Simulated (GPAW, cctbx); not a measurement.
# By hand: from a DFT structure factor to an extinction distance in CdTe with Na on a Cd site

CdTe with Na on a Cd site, F-43m (no. 216), a = 13.2635 Å, b = 13.2635 Å, c = 13.2635 Å, α = 90.00°, β = 90.00°, γ = 90.00°.

| atom | mult. | x | y | z |
| --- | --- | --- | --- | --- |
| Te1 | 16 | 0.1283 | 0.8717 | 0.8717 |
| Te2 | 16 | 0.1254 | 0.1254 | 0.6254 |
| Cd1 | 24 | 1/4 | 3/4 | 0.9971 |
| Cd2 | 4 | 1/2 | 0 | 0 |
| Na1 | 4 | 0 | 0 | 0 |

The cell is our own: CdTe with Na on a Cd site, neutral, in a cell of 16 atoms, repeated periodically, so this is a dense ordered array of defects; cell and atoms are relaxed.

A DFT run (GPAW, PBE, 450 eV, 3×3×3 k-points, Fermi–Dirac width 0.1 eV, spin-polarised) gives the static X-ray structure factor of 040 as 228.581 e for the conventional cell; superposed free atoms give 224.096 e. **Problem.** Find the Fourier component V of the crystal potential and the two-beam extinction distance at 200 kV in both cases.

**1. Geometry**

The cell volume is Ω = 2333.33 Å³ and d(040) = 3.3159 Å, so g = 1/d = 0.3016 Å⁻¹.

**2. The nuclei**

Electrons feel nuclei as well as electrons, so the nuclear charges are summed with the same phases.

Phase sums Σ exp(2πi h·x), turned so that the total is real and positive: Te +31.942, Cd -27.979, Na -4.000. Then F_Z = 52 × (+31.942) + 48 × (-27.979) + 11 × (-4.000) = 274.00 e. The electron term has the same sign for this reflection.

**3. Mott–Bethe**

Poisson's equation, term by term, gives V = (e/4πε₀)(F_Z − F)/(πΩg²), with e/4πε₀ = 14.3996 V Å.

The prefactor is 14.3996 × 3.3159²/(π × 2333.33) = 0.02160 V per electron. Free atoms: (274.00 − 224.096) × 0.02160 = 1.078 V. Crystal: (274.00 − 228.581) × 0.02160 = 0.981 V. F changes by +2.00 % and V by -9.0 %: the same 4.48 e is measured against F_Z − F = 49.9 e in place of F = 224.1 e.

**4. Extinction distance**

In the two-beam case ξ = 1/(λU) with U = 2γm₀eV/h², that is ξ = 150.41 V Å²/(γλV).

At 200 kV, λ = 0.02508 Å and γ = 1.3914. Free atoms: ξ = 3999 Å. Crystal: ξ = 4394 Å. The thickness fringes go as sin²(πt/ξ), so the two patterns slip by a quarter of a period when t|1/ξ₁ − 1/ξ₀| = 1/4, at t ≈ 1112 nm, thicker than usual samples. Thermal motion, absorption and many-beam coupling, left out here, change a real pattern.

**5. Answer**

V(040) is 0.98 V against 1.08 V, and ξ is 4394 against 3999 Å. Limits: static atoms, two beams.

What the underlying runs cost (NaCd7Te8), on shared hosts:

| program | run | level | atoms | k-mesh | cutoff | hardware | wall time |
| --- | --- | --- | --- | --- | --- | --- | --- |
| GPAW | relaxation | PBE, spin-polarised | 16 | 2×2×2 | 570 eV | 8 MPI ranks of Arm Neoverse V2 | 3.3 min |
| GPAW | SCF and density | PBE, spin-polarised | 16 | 3×3×3 | 450 eV | 8 MPI ranks of Arm Neoverse V2 | 58 s |
| cctbx | structure factors | – | – | – | – | 1 thread of Arm Neoverse V2 | 0.39 s |

Each time is that of one step. Some steps read the files of earlier runs, which need not all be listed here.
